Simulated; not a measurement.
# Pd(111) / 3 layers Zn(0001) / Pd(111): conductance against the plane-wave cutoff, part 2 of 2

A convergence study of Pd(111) / 3 layers Zn(0001) / Pd(111) over the plane-wave cutoff.

unnamed code; plane-wave DFT, PBE, PAW files; ballistic transport by layer matching (Landauer), zero bias.

So far: Starting point; Rung 1; Rung 2; Rung 3; Rung 4; Rung 5.

### 7. Rung 6

This rung of a ladder sets the plane-wave cutoff to 420 eV.

The input, input.yaml:

```yaml
crystal:
  lattice:
    - [2.7505039575, 0.0, 0.0]
    - [-1.3752519787, 2.3820063004, 0.0]
    - [0.0, 0.0, 24.9310626917]
  atoms:
    - { symbol: Pd, position: [0.0, 0.0, 0.0450397383] }
    - { symbol: Pd, position: [0.3333333333, 0.6666666667, 0.1351192148] }
    - { symbol: Pd, position: [0.6666666667, 0.3333333333, 0.2251986914] }
    - { symbol: Pd, position: [0.0, 0.0, 0.3152781679] }
    - { symbol: Zn, position: [0.3333333333, 0.6666666667, 0.4068786041] }
    - { symbol: Zn, position: [0.6666666667, 0.3333333333, 0.5] }
    - { symbol: Zn, position: [0.3333333333, 0.6666666667, 0.5931213959] }
    - { symbol: Pd, position: [0.6666666667, 0.3333333333, 0.6847218321] }
    - { symbol: Pd, position: [0.0, 0.0, 0.7748013086] }
    - { symbol: Pd, position: [0.3333333333, 0.6666666667, 0.8648807852] }
    - { symbol: Pd, position: [0.6666666667, 0.3333333333, 0.9549602617] }
kpoints:
  mp_grid: { grid: [13, 13, 1] }
hamiltonian:
  xc: pbe
scf:
  occupations: { method: fermi_dirac, width: 0.1 }
output:
  transmission:
    leads: [[0, 1]]
    kmesh: [20, 20]
    e_range: [-0.27, 0.27]
    de: 0.036
basis:
  ecutwfc: 420
```

Command:

```
dft run input.yaml --threads 4 --pin off --max-ram 8192MiB --backend cpu --events-out ev --progress --plain --runs-dir out
```

Numbers of over 12 decimals in the logs are rounded to 6 here.

The program printed:

```text
[...]
Crystal: 11 atoms, lattice volume = 163.341 Å³
Basis set: ecut = 420 eV, 3209 PW (Γ)
Bands: 108, of which v1, the nominal top of the filled ones, is band 90 counted from 1 (89 counted from 0)
Symmetry: 6 space group operations
[...]
k-points: 21 of 169 (time reversal used)
[...]
SCF iter   1: F=—  HF=-65740.822098 eV  |F-HF|=—  |Δ(HF+E_count)|=         —  Δρ=1.14e-2  dr2=5.90e0  ethr=1.77e-3  ⟨swp⟩=5.3  Hψ=8080  notcnv=0  defer=70
[...]
SCF iter  10: F=-65740.781062 eV  HF=-65740.781062 eV  |F-HF|=8.62e-8  |Δ(HF+E_count)|=   1.16e-7  Δρ=5.47e-6  dr2=7.88e-8  ethr=5.56e-11  ⟨swp⟩=9.3  Hψ=7881  notcnv=0
SCF 1 converged in 10 iterations: F = -65740.781062 eV  dr2 = 7.88e-8
[...]
transmission: 164 of 1628 steps passed
transmission: 326 of 1628 steps passed
[...]
transmission: 1628 of 1628 steps passed
SCF converged after 10 iterations
Free energy (F): -65740.781062 eV
[...]
Internal energy: -65740.321538 eV  (E = F + TS)
E sigma→0 (E₀):  -65740.551300 eV
Entropy (-TS):   -0.459524 eV (-41.775 meV/atom)
Fermi energy:    17.408466 eV
[...]
--- Band table (eV; the first three rows and the last of 21) ---
  k-point 0: bands = [... 86 lower, 16.2002, 16.2002, 16.4491, 16.4491, 16.7729, 16.7729, 16.8479, 17.0822, ... 14 higher]
  k-point 1: bands = [... 86 lower, 16.1616, 16.2644, 16.3334, 16.3839, 16.4723, 16.7178, 16.7858, 17.0942, ... 14 higher]
  k-point 2: bands = [... 86 lower, 16.1164, 16.1332, 16.3201, 16.5155, 16.6773, 16.8121, 17.1220, 17.2274, ... 14 higher]
  k-point 20: bands = [... 86 lower, 17.1979, 17.3262, 18.1173, 18.1468, 18.4862, 19.8883, 20.1875, 20.4069, ... 14 higher]
--- Transmission ---
  basis      : 55 plane waves across, 37 finite elements along
  points     : 44, standing for a mesh of 20 x 20
[...]
filled         : 44.5 meV over the level at which it is neutral
    channels       : 1.292500e0 a spin
[...]
slowest decay  : 0.1736 /Å at (0.3500, 0.3000)
  junction   : crystal 0 to crystal 0, 0.70 to 23.38 Å
    transmission   : 4.738237e-1 a spin
[...]
resistance     : 1.0863e-3 Ω µm² beyond half of each lead's own
```

Wall time 38 s (4 threads of Intel Xeon Platinum 8488C (Sapphire Rapids), shared host); peak memory 0.84 GiB.

Numbers from this step:

```
free energy                                                                : -65740.7811 eV
energy at zero smearing                                                    : -65740.5513 eV
Fermi energy                                                               : 17.41 eV
cell area                                                                  : 6.552 Å²
step of the lead's potential                                               : 9.5 meV
ballistic conductance of the lead                                          : 1.57e15 S/m²
estimated errors of the lead's conductance                                 : 0, 5.1, 14.8 % (band edges, k-mesh, distance from neutral)
lead conductance per cell                                                  : 1.331 G₀
conductance of the junction                                                : 5.81e14 S/m²
junction conductance per cell                                              : 0.4912 G₀
estimated errors of the junction's conductance                             : 0.3, 1.9, 10.8, 8.3, 4.9 % (energy step, band edges, k-mesh, leads' steps, distance from neutral)
area resistance that the stack adds (contact term taken off, spin by spin) : 1.086 fΩ m²
```

Per spin. Table of transmission, zone mean by energy, zero at the Fermi level:

| energy (eV) | transmission, zone mean |
| --- | --- |
| -0.270 | 0.588 |
| -0.234 | 0.580 |
| -0.198 | 0.552 |
| -0.162 | 0.528 |
| -0.126 | 0.538 |
| -0.090 | 0.518 |
| -0.054 | 0.524 |
| -0.018 | 0.515 |
| 0.018 | 0.474 |
| 0.054 | 0.438 |
| 0.090 | 0.446 |
| 0.126 | 0.405 |
| 0.162 | 0.400 |
| 0.198 | 0.395 |
| 0.234 | 0.393 |
| 0.270 | 0.402 |

The lead's potential steps by 9.5 meV from period to period, small in itself. The program estimates the junction's conductance to 11 % from the k-mesh, 4.9 % from the leads' distance from neutral and 8.3 % from their steps.

### 8. Rung 7

This rung of a ladder sets the plane-wave cutoff to 500 eV.

Edit input.yaml of step 7 so:

```diff
@@ -30,2 +30,2 @@
 basis:
-  ecutwfc: 420
+  ecutwfc: 500
```

The program printed:

```text
[...]
Crystal: 11 atoms, lattice volume = 163.341 Å³
Basis set: ecut = 500 eV, 4027 PW (Γ)
Bands: 108, of which v1, the nominal top of the filled ones, is band 90 counted from 1 (89 counted from 0)
Symmetry: 6 space group operations
[...]
k-points: 21 of 169 (time reversal used)
[...]
--- Transmission ---
  basis      : 61 plane waves across, 35 finite elements along
  points     : 44, standing for a mesh of 20 x 20
[...]
filled         : 44.2 meV over the level at which it is neutral
    channels       : 1.292500e0 a spin
[...]
slowest decay  : 0.1734 /Å at (0.3500, 0.3000)
  junction   : crystal 0 to crystal 0, 0.70 to 23.38 Å
    transmission   : 4.742366e-1 a spin
[...]
resistance     : 1.0864e-3 Ω µm² beyond half of each lead's own
[key lines of the parts left out:]
SCF converged after 11 iterations
Free energy (F): -65740.804541 eV
Fermi energy:    17.406879 eV
```

Run time: 49 s. Hardware: 4 threads; peak memory 0.99 GiB.

This step gave:

| Property | Result |
| --- | --- |
| free energy | -65740.8045 eV |
| energy at zero smearing | -65740.5747 eV |
| ballistic conductance of the lead | 1.58e15 S/m² |
| estimated errors of the lead's conductance | 0, 5.1, 14.7 % (band edges, k-mesh, distance from neutral) |
| lead conductance per cell | 1.332 G₀ |
| junction conductance per cell | 0.4913 G₀ |
| estimated errors of the junction's conductance | 0.4, 2.2, 10.8, 9.2, 4.9 % (energy step, band edges, k-mesh, leads' steps, distance from neutral) |

The conductance of the junction is 5.8e14 S/m², 0.026 % over the 5.8e14 S/m² of the last finished run, within the error estimates, leads' steps apart, of 11 and 11 %.

### 9. Rung 8

This rung of a ladder sets the plane-wave cutoff to 600 eV.

Edit input.yaml of step 8 so:

```diff
@@ -30,2 +30,2 @@
 basis:
-  ecutwfc: 500
+  ecutwfc: 600
```

The program printed:

```text
[...]
Crystal: 11 atoms, lattice volume = 163.341 Å³
Basis set: ecut = 600 eV, 5547 PW (Γ)
Bands: 108, of which v1, the nominal top of the filled ones, is band 90 counted from 1 (89 counted from 0)
Symmetry: 6 space group operations
[...]
k-points: 21 of 169 (time reversal used)
[...]
--- Transmission ---
  basis      : 85 plane waves across, 38 finite elements along
  points     : 44, standing for a mesh of 20 x 20
[...]
filled         : 44.1 meV over the level at which it is neutral
    channels       : 1.292500e0 a spin
[...]
slowest decay  : 0.1734 /Å at (0.3500, 0.3000)
  junction   : crystal 0 to crystal 0, 0.70 to 23.38 Å
    transmission   : 4.743569e-1 a spin
[...]
resistance     : 1.0857e-3 Ω µm² beyond half of each lead's own
[key lines of the parts left out:]
SCF converged after 11 iterations
Free energy (F): -65740.808970 eV
Fermi energy:    17.406597 eV
```

The job ended after 66 s (4 threads; peak memory 1.2 GiB; 3.8 min of CPU time).

This step gave:

```yaml
free_energy: -65740.8090 eV
energy_at_zero_smearing: -65740.5792 eV
lead_conductance_per_cell: 1.333 G₀
junction_conductance_per_cell: 0.4916 G₀
estimated_errors_of_the_junction_s_conductance: 0.2, 0.3, 10.8, 12.3, 4.9 % (energy step, band edges, k-mesh, leads' steps, distance from neutral)
```

The conductance of the junction is 5.8e14 S/m², 0.052 % over the 5.8e14 S/m² of the last finished run, within the error estimates, leads' steps apart, of 11 and 11 %. The estimate from the leads' steps, 12 %, is larger still.

### 10. All levels side by side

Times are for 4 threads of Intel Xeon Platinum 8488C (Sapphire Rapids), shared host. The runs compared:

| no. | rung (eV) | conductance of the junction (S/m²) | area resistance that the stack adds (contact term taken off, spin by spin) (fΩ m²) | time | memory (GiB) |
| --- | --- | --- | --- | --- | --- |
| 1 | 420 | 5.81e14 | 1.086 | 38 s | 0.84 |
| 2 | 500 | 5.81e14 | 1.086 | 49 s | 0.99 |
| 3 | 600 | 5.81e14 | 1.086 | 66 s | 1.2 |

The runs together. Transmission, zone mean against energy, zero at the Fermi level:

| energy (eV) | 420 = 500 | 600 |
| --- | --- | --- |
| -0.270 | 0.588 | 0.589 |
| -0.234 | 0.580 | 0.579 |
| -0.198 | 0.552 | 0.553 |
| -0.162 | 0.528 | 0.528 |
| -0.126 | 0.538 | 0.538 |
| -0.090 | 0.518 | 0.518 |
| -0.054 | 0.524 | 0.524 |
| -0.018 | 0.515 | 0.515 |
| 0.018 | 0.474 | 0.474 |
| 0.054 | 0.438 | 0.438 |
| 0.090 | 0.446 | 0.447 |
| 0.126 | 0.405 | 0.405 |
| 0.162 | 0.400 | 0.400 |
| 0.198 | 0.395 | 0.395 |
| 0.234 | 0.393 | 0.393 |
| 0.270 | 0.402 | 0.402 |

### 11. What came out

```yaml
conductance_plane_wave_cutoff_420: 0.5809×10¹⁵ S/m²
conductance_plane_wave_cutoff_500: 0.5810×10¹⁵ S/m²
conductance_plane_wave_cutoff_600: 0.5813×10¹⁵ S/m²
```

**Reading.** Over the ladder the conductance spans 37 %. Distance from the last rung (600, 66 s): 150: 7.1 % in 38 s; 200: 22 % in 53 s; 250: 16 % in 14 s; 300: 3.5 % in 26 s; 360: 0.15 % in 28 s; 420: 0.077 % in 38 s; 500: 0.052 % in 49 s. From 360 on, every rung lies within 2 % of the last, at 43 % of its time. That rung is coarser than advised, so other results of it aren't to be trusted. The area resistance, a difference of two terms and so more sensitive, spans 1.09 to 1.09 fΩ m² over the rungs at advised settings. The last rung is a reference, not a proven limit, and errors from the settings that all rungs share don't show in this ladder. Among the rungs at advised settings, the program's error estimate for the conductance, leads' steps apart, is near 11 %. Zn(0001) is stretched by 3.2 % in plane to fit Pd(111), at its own atomic volume.

[Logs are printed without paths, hosts, clocks, repeated set-up lines and the standing remarks that a program may print on its own settings, such as how far it seeks lower states.]

[Hosts, paths, dates, database ids (printed as entryN), source tags and the programs' standing remarks are cut or masked in the printed files.]
